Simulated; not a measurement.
# From PBE to G0W0: SnS2/SnS2/SnS2 (1T multilayer), part 2 of 2

Wanted: the gap of SnS2/SnS2/SnS2 (1T multilayer) with a many-body correction, and the time that it takes.

PBE, then G0W0 on it, plane waves, PAW. Known limits of the many-body steps: finite bands, screening cutoff and k mesh; no spin-orbit coupling in G0W0; screening cutoff under 40 eV in some runs.

So far. Step 2 (Relaxing the structure): The program's warnings for this run: band table not solved further. Step 3 (The PBE band structure): Over mesh and path the gap is 1.472 eV, from k = (0.100, 0.100, 0.000) to k = (0.450, 0.000, 0.000). The least direct gap found is 1.717 eV, at k = (0.450, 0.000, 0.000). On the 6×6×1 mesh alone the same run gives 1.527 eV, so that mesh misses an edge of PBE: 1.527 − 1.472 = +0.055 eV.

## (4) G0W0 on the 6×6×1 mesh

G0W0 replaces the xc potential by a self-energy built once from the orbitals of the start. Levels are corrected in the window of bands that the input names, at points of the mesh.

This step: G0W0 on PBE, plane waves, PAW; PAW set soft_1.

Input file input.yaml:

```yaml
crystal:
  lattice:
    - [3.6694290273, 0.0, 0.0]
    - [-1.8347145136, 3.177818755, 0.0]
    - [0.0, 0.0, 52.4]
  atoms:
    - { symbol: Sn, position: [0.0, 0.0, 0.3889568401] }
    - { symbol: S, position: [0.3333333333, 0.6666666667, 0.4171788905] }
    - { symbol: S, position: [0.6666666667, 0.3333333333, 0.3606875406] }
    - { symbol: Sn, position: [0.0, 0.0, 0.5] }
    - { symbol: S, position: [0.3333333333, 0.6666666667, 0.5282058993] }
    - { symbol: S, position: [0.6666666667, 0.3333333333, 0.4717941007] }
    - { symbol: Sn, position: [0.0, 0.0, 0.6110431599] }
    - { symbol: S, position: [0.3333333333, 0.6666666667, 0.6393124594] }
    - { symbol: S, position: [0.6666666667, 0.3333333333, 0.5828211095] }
  periodic: [true, true, false]
kpoints:
  mp_grid: { grid: [6, 6, 1] }
hamiltonian:
  xc: pbe
  pseudopotentials: { kind: paw, paw: { folder: soft_1 } }
scf:
  occupations: { method: fixed }
  convergence: { dr2_threshold: 1.0e-10 }
gw:
  n_empty_bands: 812
  ecut_chi: 70.0
  qp_bands: [v3, c3]
  qp_kpoints: band_edges
  screening: { model: contour_deformation }
```

On the command line:

```
$ dft run input.yaml --threads 3 --pin off --max-ram 92160MiB --backend cuda --events-out ev --progress --plain --runs-dir out --devices 1 --max-vram 13GiB
```

Numbers of over 12 decimals in the logs are rounded to 6 here.

Log:

```text
GPUs: using 1 of 1 available (devices: 1).
[...]
GPU FFT provider: cuFFT
GPU libraries: cuBLAS 13.8.2, cuFFT 12.4.0, cuSOLVER 12.3.4
Crystal: 9 atoms, lattice volume = 611.025 Å³
Basis set: ecut = 420 eV, 11923 PW (Γ)
Bands: 48, of which v1, the nominal top of the filled ones, is band 39 counted from 1 (38 counted from 0)
Symmetry: 12 space group operations
[...]
k-points: 7 of 36
[...]
GPU buffer pool allocated for 225000 grid points (all kernels)
[...]
SCF iter   1: F=—  HF=-23490.060615 eV  |F-HF|=—  |Δ(HF+E_count)|=         —  Δρ=2.34e-2  dr2=5.34e0  ethr=3.10e-3  ⟨swp⟩=8.0  Hψ=1699  notcnv=0  defer=45
[...]
SCF iter  13: F=-23488.525537 eV  HF=-23488.525537 eV  |F-HF|=3.75e-10  |Δ(HF+E_count)|=  2.58e-10  Δρ=5.66e-8  dr2=4.41e-11  ethr=1.00e-12  ⟨swp⟩=24.7  Hψ=2829  notcnv=0
SCF 1 converged in 13 iterations: F = -23488.525537 eV  dr2 = 4.41e-11
[...]
the band table was solved once the SCF had ended and its energy, with any forces and stress, was formed, with the checks that follow a solve (1891 applications of the Hamiltonian). They found nothing against the state; the energy, forces and stress were not computed again (output.eigenvalues in the input reference)
[...]
G₀W₀ screening: q 1/7
[... further progress lines ...]
SCF converged after 13 iterations
Free energy (F): -23488.525537 eV
[...]
Internal energy: -23488.525537 eV  (E = F + TS)
E sigma→0 (E₀):  -23488.525537 eV
Fermi energy:    -6.728829 eV
[...]
--- Band table (eV; the first three rows and the last of 7) ---
  k-point 0: bands = [... 35 lower, -6.8876, -6.8735, -6.8487, -6.8487, -4.6452, -4.1975, -3.7552, -2.9804, ... 5 higher]
  k-point 1: bands = [... 35 lower, -6.9062, -6.8004, -6.7552, -6.7288, -3.9842, -3.8453, -3.7107, -2.1710, ... 5 higher]
  k-point 2: bands = [... 35 lower, -7.1021, -6.9813, -6.9557, -6.8424, -4.8884, -4.6569, -4.4921, -1.9340, ... 5 higher]
  k-point 6: bands = [... 35 lower, -7.4329, -7.4329, -7.0432, -7.0432, -4.5342, -4.1428, -3.7568, -1.1105, ... 5 higher]
--- G₀W₀: contour deformation, 6 samples at zero and on the imaginary axis and 1 off it, 36 q-points, 812 empty bands' worth ---
  eigenvalues of the whole cell's RPA ε∞ on this k-mesh (on a slab, of 1 + 4πα/V) = 1.2748, 3.5504, 3.5504; static W/v taken at q = 0 is 0.410887
  bands read: the sum over 851 bands ends inside a degenerate multiplet in 1 slot, whose members it reads at an even weight; the widest, k=0: bands 851 to 852 (counted from 1) at 1/2 each
  gw.qp_kpoints: band_edges: 7 of 7 stored k-points solved, in 1 pass; an edge of the gap read off the rows below is read off those points alone
    ik  band        ε_KS         Σx   Σc(E_QP)       V_xc       Z   E_QP_lin       E_QP  E_QP is
     0    37     -6.8735   -17.8547     2.2272   -15.2380  0.7303    -7.2668    -7.2631  root
     0    38     -6.8487   -18.2987     1.9760   -15.9669  0.7323    -7.2073    -7.2044  root
     0    39     -6.8487   -18.2987     1.9760   -15.9669  0.7323    -7.2073    -7.2044  root
     0    40     -4.6452   -11.7492    -3.0950   -15.4099  0.7755    -4.0751    -4.0796  root
     0    41     -4.1975   -11.8598    -3.1493   -15.6484  0.7674    -3.5509    -3.5583  root
     0    42     -3.7552   -12.0741    -3.3846   -16.1357  0.7608    -3.0684    -3.0782  root
     1    37     -6.8004   -18.2119     1.9936   -15.8431  0.7303    -7.1788    -7.1755  root
     1    38     -6.7552   -18.1318     2.2396   -15.4908  0.7314    -7.1603    -7.1565  root
     1    39     -6.7288   -18.2710     1.9702   -15.9481  0.7338    -7.0842    -7.0816  root
     1    40     -3.9842   -11.6522    -3.3498   -15.6736  0.7574    -3.3030    -3.3127  root
     1    41     -3.8453   -11.7932    -3.3875   -15.8889  0.7523    -3.1249    -3.1371  root
     1    42     -3.7107   -11.9202    -3.4754   -16.1032  0.7510    -2.9902    -3.0031  root
     2    37     -6.9813   -17.9814     2.2811   -15.2702  0.7281    -7.4162    -7.4113  root
     2    38     -6.9557   -18.1414     2.0659   -15.6759  0.7277    -7.3593    -7.3553  root
     2    39     -6.8424   -18.2351     2.0251   -15.8389  0.7320    -7.2166    -7.2135  root
     2    40     -4.8884   -10.8920    -3.1097   -14.5806  0.7656    -4.3043    -4.3095  root
     2    41     -4.6569   -10.8808    -3.1943   -14.6984  0.7612    -4.0265    -4.0337  root
     2    42     -4.4921   -10.7557    -3.3213   -14.6833  0.7629    -3.8787    -3.8858  root
     3    37     -7.2149   -18.0316     2.1960   -15.4290  0.7251    -7.6260    -7.6215  root
     3    38     -7.0552   -18.1260     2.1086   -15.6059  0.7261    -7.4711    -7.4667  root
     3    39     -6.9279   -18.2280     2.0597   -15.7868  0.7308    -7.3129    -7.3094  root
     3    40     -5.2014   -10.9178    -3.0046   -14.4716  0.7660    -4.6479    -4.6522  root
     3    41     -5.1910   -10.6995    -3.0217   -14.2835  0.7661    -4.6238    -4.6286  root
     3    42     -5.0030   -11.0506    -3.0119   -14.6135  0.7656    -4.4474    -4.4521  root
     4    37     -7.2635   -17.7659     2.3413   -14.9583  0.7230    -7.7362    -7.7298  root
     4    38     -6.8893   -18.0972     2.2155   -15.4608  0.7284    -7.3146    -7.3102  root
     4    39     -6.7396   -18.2043     2.2003   -15.6059  0.7310    -7.1414    -7.1377  root
     4    40     -3.9462   -11.8163    -3.3968   -15.8952  0.7512    -3.2537    -3.2641  root
     4    41     -3.9129   -11.7519    -3.4001   -15.8750  0.7468    -3.1762    -3.1901  root
     4    42     -3.9098   -11.6710    -3.4208   -15.8110  0.7472    -3.1772    -3.1906  root
     5    37     -7.2614   -17.7197     2.3123   -14.9526  0.7217    -7.7224    -7.7162  root
     5    38     -7.0247   -17.9846     2.2324   -15.3251  0.7264    -7.4565    -7.4517  root
     5    39     -6.9978   -18.1006     2.2879   -15.3844  0.7271    -7.4308    -7.4261  root
     5    40     -4.4544   -11.3571    -3.1764   -15.1645  0.7568    -3.8158    -3.8234  root
     5    41     -4.3549   -11.3488    -3.2328   -15.2518  0.7531    -3.6748    -3.6848  root
     5    42     -4.2225   -11.4962    -3.3188   -15.4854  0.7520    -3.5421    -3.5521  root
     6    37     -7.4329   -17.7178     2.4119   -14.8255  0.7161    -7.9211    -7.9132  root
     6    38     -7.0432   -18.0380     2.2618   -15.3547  0.7265    -7.4692    -7.4646  root
     6    39     -7.0432   -18.0380     2.2618   -15.3547  0.7265    -7.4692    -7.4646  root
     6    40     -4.5342   -10.7503    -3.2099   -14.5694  0.7597    -3.9184    -3.9250  root
     6    41     -4.1428   -11.1388    -3.3720   -15.2073  0.7491    -3.4348    -3.4464  root
     6    42     -3.7568   -11.6416    -3.6074   -15.9839  0.7392    -3.0046    -3.0219  root
```

Wall time 70 s (1 × NVIDIA H100 80GB HBM3 (shared by 6 runs) with 3 threads of AMD EPYC 7R13 (Zen 3), shared host); peak memory 3.4 GiB.

Numbers from this step:

```yaml
bands_summed: 851
plane_waves_in_the_screening_matrix: 869
q_points_in_the_mesh: 36
g0w0_gap_over_the_corrected_points: 2.429 eV
k_of_the_valence_top: 0, 0.1667, 0
k_of_the_conduction_bottom: 0, -0.5, 0
starting_gap_on_the_mesh: 1.527 eV
z_at_the_valence_top: 0.7338
z_at_the_conduction_bottom: 0.7660
least_direct_g0w0_gap_over_the_corrected_points: 2.657 eV
```

Over all 7 irreducible mesh points the G0W0 gap is 2.429 eV, from k = (0.000, 0.167, 0.000) to k = (0.000, -0.500, 0.000). The PBE gap of this run on the mesh is 1.527 eV. The two states that bound the G0W0 gap lie that far apart at the start, so the correction of the gap is 2.429 − 1.527 = +0.902 eV.

Labels follow the order of the start: v1 is the top filled band, c1 the lowest empty one; levels that stay degenerate share a row, the window can cut a multiplet, doubted levels are not marked in this list, bands outside the window were not corrected, and the list may be a part of the corrected levels. Levels before and after the correction, in eV, zero at the valence-band top of each column:

|  | conduction bottom | valence top |
| --- | --- | --- |
| Kohn-Sham | 1.53 | 0.00 |
| G0W0 | 2.43 | 0.00 |

|  | level | occupation | energy (eV) |
| --- | --- | --- | --- |
| Kohn-Sham | (0 0.167 0) v3 | 2 | -0.072 |
| Kohn-Sham | (0 0.167 0) v2 | 2 | -0.026 |
| Kohn-Sham | (0 0.167 0) v1 | 2 | 0.000 |
| Kohn-Sham | (0 0.167 0) c1 | 0 | 2.745 |
| Kohn-Sham | (0 0.167 0) c2 | 0 | 2.884 |
| Kohn-Sham | (0 0.167 0) c3 | 0 | 3.018 |
| Kohn-Sham | (0 -0.5 0) v3 | 2 | -0.486 |
| Kohn-Sham | (0 -0.5 0) v2 | 2 | -0.326 |
| Kohn-Sham | (0 -0.5 0) v1 | 2 | -0.199 |
| Kohn-Sham | (0 -0.5 0) c1 | 0 | 1.527 |
| Kohn-Sham | (0 -0.5 0) c2 | 0 | 1.538 |
| Kohn-Sham | (0 -0.5 0) c3 | 0 | 1.726 |
| G0W0 | (0 0.167 0) v3 | 2 | -0.094 |
| G0W0 | (0 0.167 0) v2 | 2 | -0.075 |
| G0W0 | (0 0.167 0) v1 | 2 | 0.000 |
| G0W0 | (0 0.167 0) c1 | 0 | 3.769 |
| G0W0 | (0 0.167 0) c2 | 0 | 3.944 |
| G0W0 | (0 0.167 0) c3 | 0 | 4.078 |
| G0W0 | (0 -0.5 0) v3 | 2 | -0.540 |
| G0W0 | (0 -0.5 0) v2 | 2 | -0.385 |
| G0W0 | (0 -0.5 0) v1 | 2 | -0.228 |
| G0W0 | (0 -0.5 0) c1 | 0 | 2.429 |
| G0W0 | (0 -0.5 0) c2 | 0 | 2.453 |
| G0W0 | (0 -0.5 0) c3 | 0 | 2.630 |

The parts of the quasiparticle energy for the two states that bound the G0W0 gap, in eV on the run's own scale (QP = start + Σx + Σc − Vxc, with Σc at the quasiparticle energy):

| edge | k | band | start | Σx | Σc | Vxc | Z | QP |
| --- | --- | --- | --- | --- | --- | --- | --- | --- |
| valence top | (0.000, 0.167, 0.000) | 39 | −6.729 | −18.271 | 1.970 | −15.948 | 0.734 | −7.082 |
| conduction bottom | (0.000, -0.500, 0.000) | 40 | −5.201 | −10.918 | −3.005 | −14.472 | 0.766 | −4.652 |

## (5) Spin-orbit coupling

This run has two-component orbitals with spin-orbit coupling.

This step: DFT, PBE with spin-orbit coupling, plane waves, PAW; PAW set soft_1.

input.yaml: that of step 4 with these lines changed.

```diff
@@ -18,13 +18,26 @@
   mp_grid: { grid: [6, 6, 1] }
+  band_path:
+    path:
+      - [0.0, 0.0, 0.0]
+      - [0.5, 0.0, 0.0]
+      - [0.3333333333, 0.3333333333, 0.0]
+      - [0.1, 0.1, 0.0]
+      - [0.45, 0.0, 0.0]
+    npoints: 1
 hamiltonian:
   xc: pbe
-  pseudopotentials: { kind: paw, paw: { folder: soft_1 } }
+  pseudopotentials: { kind: paw_fr, paw: { folder: soft_1 } }
 scf:
   occupations: { method: fixed }
-  convergence: { dr2_threshold: 1.0e-10 }
-gw:
-  n_empty_bands: 812
-  ecut_chi: 70.0
-  qp_bands: [v3, c3]
-  qp_kpoints: band_edges
-  screening: { model: contour_deformation }
+  n_extra_bands: 14
+magnetization:
+  noncollinear: true
+  spin_orbit: true
+output:
+  eigenvalues: true
+  forces: true
+  stress: true
+  write_density: true
+  write_potential: true
+  elf: true
+  volumetric_format: npy
```

Log:

```text
[...]
GPUs: using 1 of 1 available (devices: 1).
[...]
non-collinear run that drives no moment, with spin-orbit: no starting moment large enough to seed its density (crystal.atoms[].spin), no starting occupations that ask for one, no magnetisation constraint and no magnetic field, so the semilocal B_xc is pinned to zero
[...]
GPU FFT provider: cuFFT
GPU libraries: cuBLAS 13.8.2, cuFFT 12.4.0, cuSOLVER 12.3.4
Crystal: 9 atoms, lattice volume = 611.025 Å³
Basis set: ecut = 420 eV, 11923 PW (Γ), exchange–correlation on 50×50×720 points (8 copies of the dense FFT grid, shifted against one another)
Bands: 92, of which v1, the nominal top of the filled ones, is band 78 counted from 1 (77 counted from 0)
Symmetry: 12 space group operations + 12 with time reversal
[...]
k-points: 7 of 36
Projection manifold: j_resolved (fully-relativistic pseudo-atomic orbitals)
[...]
GPU buffer pool allocated for 225000 grid points (all kernels)
[...]
SCF iter   1: F=—  HF=-23496.479961 eV  |F-HF|=—  |Δ(HF+E_count)|=         —  Δρ=2.35e-2  dr2=5.37e0  dr2_m=0.00e0 (ungated)  ethr=3.10e-3  |M|=0.00e0 ∫|m|=0.00e0 μB  |m|>n=0.0e0 m-floor=0.0e0 τ_xc=0.0e0  β_m=0.30  ⟨swp⟩=7.3  Hψ=1806  notcnv=0  defer=64
[...]
spin=Noncollinear: Resta preconditioning applied to the charge; magnetization (m_x, m_y, m_z) channels mix plain (no charge-response kernel on spin).
[...]
site 5: m = (+0.0000, +0.0000, +0.0000) μB, |m| = 0.0000 μB  (R = 1.07 Å)
  site 6: m = (+0.0000, +0.0000, +0.0000) μB, |m| = 0.0000 μB  (R = 1.07 Å)
  site 7: m = (+0.0000, +0.0000, +0.0000) μB, |m| = 0.0000 μB  (R = 1.07 Å)
  site 8: m = (+0.0000, +0.0000, +0.0000) μB, |m| = 0.0000 μB  (R = 1.07 Å)
Free energy (F): -23494.966040 eV
[...]
Internal energy: -23494.966040 eV  (E = F + TS)
E sigma→0 (E₀):  -23494.966040 eV
Fermi energy:    -6.712822 eV
[...]
--- Forces (eV/Å), atoms counted from 1 ---
  atom   1  Sn    -0.00000000    -0.00000000    -0.06772180
  atom   2  S     -0.00000000     0.00000000    -0.02600401
  atom   3  S      0.00000000    -0.00000000    -0.08396418
  atom   4  Sn     0.00000000     0.00000000     0.00000000
  atom   5  S      0.00000000     0.00000000    -0.01207287
  atom   6  S      0.00000000    -0.00000000     0.01207287
  atom   7  Sn     0.00000000     0.00000000     0.06772180
  atom   8  S     -0.00000000     0.00000000     0.08396418
  atom   9  S      0.00000000    -0.00000000     0.02600401
  max |Σ_I F_I| component: 1.84e-17 eV/Å
--- 2D stress c σ (N/m, compression-positive) ---
        3.789303       0.000000       0.000000
       -0.000000       3.789303       0.000000
        0.000000       0.000000       0.000000
  P = ½ c Tr σ = 3.7893 N/m
--- Band table (eV; the first three rows and the last of 7) ---
  k-point 0: bands = [... 74 lower, -6.8607, -6.8607, -6.8235, -6.8235, -4.6396, -4.6396, -4.1923, -4.1923, ... 10 higher]
  k-point 1: bands = [... 74 lower, -6.7640, -6.7640, -6.7128, -6.7128, -3.9824, -3.9824, -3.8427, -3.8427, ... 10 higher]
  k-point 2: bands = [... 74 lower, -6.9493, -6.9493, -6.8376, -6.8376, -4.8839, -4.8839, -4.6532, -4.6532, ... 10 higher]
  k-point 6: bands = [... 74 lower, -7.0489, -7.0489, -7.0348, -7.0348, -4.5297, -4.5297, -4.1384, -4.1384, ... 10 higher]
[key lines of the parts left out:]
SCF converged after 12 iterations
Magnetization: |M| = 0.0000 μB,  M = (+0.0000, +0.0000, +0.0000) μB
```

Run time: 9.7 s. Hardware: 1 × NVIDIA H100 80GB HBM3 (shared by 6 runs) with 3 threads; peak memory 1.5 GiB; 13 s of CPU time.

Numbers from this step:

- gap: 1.474 eV
- valence top at: k = (0.100, 0.100, 0.000)
- conduction bottom at: k = (0.450, 0.000, 0.000)
- least direct gap: 1.720 eV
- cell height: 52.4 Å
- thickness between outer atoms: 14.60 Å
- ionisation potential (top face): 6.670 eV
- electron affinity (top face): 5.196 eV

Over mesh and listed points the gap is 1.474 eV, from k = (0.100, 0.100, 0.000) to k = (0.450, 0.000, 0.000). The least direct gap found is 1.720 eV, at k = (0.450, 0.000, 0.000). On the 6×6×1 mesh alone the same run gives 1.517 eV, so that mesh misses an edge of PBE+SOC: 1.517 − 1.474 = +0.043 eV. PBE+SOC against PBE: 1.474 − 1.472 = +0.002 eV, with the same mesh, set of files (read in its fully relativistic form for the spin-orbit run) and cutoff, and both edges at the same k points. The spin-orbit run sees mesh and listed points alone, so its gap is an upper bound: the coupling can move an edge off these points, and the change over the zone, its sign included where it is small, is not known.

## (6) The runs together

Each gap is the least one over the points named; times are wall times on shared hosts, not benchmarks. A G0W0 time includes the run's own self-consistent start. Runs with listed points see these and the mesh alone, so an edge that moves elsewhere is missed. Rows marked * are further runs, not shown as steps, whose inputs differ from the G0W0 step on the same start in the columns given; solver thresholds can differ too.

| level | mesh | files, cutoff | bands summed, screening | points | gap (eV) | valence top | conduction bottom | least direct gap (eV) | time |
| --- | --- | --- | --- | --- | --- | --- | --- | --- | --- |
| PBE | 6×6×1 | soft_1 PAW, 420 eV | - | mesh and path | 1.472 | (0.100, 0.100, 0.000) | (0.450, 0.000, 0.000) | 1.717 | 10 s |
| PBE+SOC | 6×6×1 | soft_1 PAW, 420 eV | - | mesh and listed points | 1.474 | (0.100, 0.100, 0.000) | (0.450, 0.000, 0.000) | 1.720 | 9.7 s |
| G0W0@PBE* | 6×6×1 | soft_1 PAW, 420 eV | 364, 38 eV | all 7 irreducible mesh points | 2.437 | (0.000, 0.167, 0.000) | (0.000, -0.500, 0.000) | 2.678 | 30 s |
| G0W0@PBE | 6×6×1 | soft_1 PAW, 420 eV | 851, 70 eV | all 7 irreducible mesh points | 2.429 | (0.000, 0.167, 0.000) | (0.000, -0.500, 0.000) | 2.657 | 70 s |

## (7) Results

| Item | Value |
| --- | --- |
| PBE gap over mesh and path | 1.472 eV, from k = (0.100, 0.100, 0.000) to k = (0.450, 0.000, 0.000) |
| G0W0@PBE gap over all 7 irreducible mesh points | 2.429 eV, from k = (0.000, 0.167, 0.000) to k = (0.000, -0.500, 0.000) |
| PBE+SOC gap over mesh and listed points | 1.474 eV |
| GW settings | 6×6×1 mesh, 812 empty bands, screening to 70 eV, PAW set soft_1 files |
| known limits | finite bands, screening cutoff and k mesh; no spin-orbit coupling in G0W0; screening cutoff under 40 eV in some runs |

In words: Over all 7 irreducible mesh points the G0W0 gap is 2.429 eV, from k = (0.000, 0.167, 0.000) to k = (0.000, -0.500, 0.000). The PBE gap of this run on the mesh is 1.527 eV. The two states that bound the G0W0 gap lie that far apart at the start, so the correction of the gap is 2.429 − 1.527 = +0.902 eV. The valence state moves by −7.082 − (−6.729) = −0.353 eV and the conduction state by −4.652 − (−5.201) = +0.549 eV, on the run's own scale; with 364 bands the edge states move by −0.059 and +0.850 eV, so the split between the edges depends on the bands and cutoff. Over mesh and path, PBE puts the valence top at k = (0.100, 0.100, 0.000) and conduction bottom at k = (0.450, 0.000, 0.000), where no G0W0 correction was computed. The G0W0 gap over the whole zone is therefore not known from this run; at its settings it can only be equal to or under the 2.429 eV found, and no correction is carried over from another point. For the start itself the gap is 1.472 eV over mesh and path and 1.527 eV on the mesh of the G0W0 run. From 364 bands and 38 eV to 851 bands and 70 eV the gap moves by 2.429 − 2.437 = −0.008 eV; bands and screening cutoff rise together, so their parts are not told apart. Two runs can't test a law of convergence, so the limit is not known. PBE+SOC against PBE: 1.474 − 1.472 = +0.002 eV, with the same mesh, set of files (read in its fully relativistic form for the spin-orbit run) and cutoff, and both edges at the same k points. The spin-orbit run sees mesh and listed points alone, so its gap is an upper bound: the coupling can move an edge off these points, and the change over the zone, its sign included where it is small, is not known. What spin-orbit coupling does to the G0W0 levels was not computed, so no sum with the G0W0 gap is formed. The G0W0 runs are scalar-relativistic. No pair of G0W0 runs that differ in the mesh alone is shown (6×6×1 is a supercell whose nearest images lie 22 Å apart), so the error from the mesh is not known here. G0W0 is shown with one set of atomic data (soft_1 PAW), so the error from the files is not known here. A screening cutoff under 40 eV is crude: G0W0@PBE with 364 bands at 38 eV.

[Paths, hosts, dates, memory and timing lines, banners, echoed tables and standing remarks are left out of the program output.]

[Logs are printed without paths, hosts, clocks, repeated set-up lines and the standing remarks that a program may print on its own settings, such as how far it seeks lower states.]

[Runs of the session that timed out or met a known fault of the program may be left out.]

[Cells called generated may have been cut or substituted from an entry of the Crystallography Open Database or the Materials Project.]

[Hosts, paths, dates, database ids (printed as entryN), source tags and the programs' standing remarks are cut or masked in the printed files.]
